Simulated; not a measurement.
## Mo2C monolayer: from the cell to its phonons

The cell holds 3 atoms: 1 C and 2 Mo. Cell: a = 2.960 Å, b = 2.960 Å, c = 28.600 Å, α = 90.0°, β = 90.0°, γ = 120.0°. It derives from Mo2C. Vacuum lies along c.

```xyz
3
Lattice="2.9599 0.0000 0.0000 -1.4799 2.5633 0.0000 0.0000 0.0000 28.6000" Properties=species:S:1:pos:R:3
C     0.0000    0.0000   10.0000
Mo    0.0000    1.7089   11.1659
Mo    1.4799    0.8544    8.8341
```

```
method                                                  : DFT PBEsol, scalar-relativistic, plane waves, PAW; PAW set soft_1
program                                                 : unnamed code
settings of one run                                     : cutoff 420 eV, 18×18×1 k-mesh, 6×6×1 q-mesh, Methfessel-Paxton occupations, smearing width 0.2 eV, PAW set soft 1
cost                                                    : 2 runs, 10 min in all on 8 threads of Arm Neoverse V2, shared host (the runs of this entry)
notes                                                   : Values taken over the cell’s volume include its vacuum. The program’s warnings: symmetry narrowed by fft grid and vibrations at or below zero. With no gap, or one that is small against the smearing, the frequencies hang on the k mesh and the smearing, most of all near Kohn anomalies. In a sheet or slab the interpolated bending branch near Γ is rough, since the rotational sum rule isn’t imposed. The PAW files were made for PBE and serve the other functionals too. The starting cell was built on a prototype and not taken from a measurement. These are harmonic frequencies at zero temperature: anharmonic shifts, linewidths and thermal expansion are left out.
space group (within 0.01 Å)                             : P-3m1
area per atom                                           : 2.53 Å²
electronic character                                    : no gap on this mesh
highest optical mode at the zone centre (no LO-TO term) : 670 cm⁻¹
lowest optical zone-centre mode                         : 165 cm⁻¹
lowest mode on the q mesh (acoustic modes at Γ apart)   : 37.5 cm⁻¹
highest frequency on the path or at a solved wavevector : 702 cm⁻¹
imaginary modes on the 6×6×1 q mesh                     : none
```

No mode is imaginary at the 7 irreducible wavevectors solved, but between them the interpolated path dips to 11.1i cm⁻¹, so stability is not settled. The optical modes at Γ span 165 to 670 cm⁻¹.

[Logs are printed without paths, hosts, clocks, repeated set-up lines and the standing remarks that a program may print on its own settings, such as how far it seeks lower states.]

[Hosts, paths, dates, database ids (printed as entryN), source tags and the programs' standing remarks are cut or masked in the printed files.]
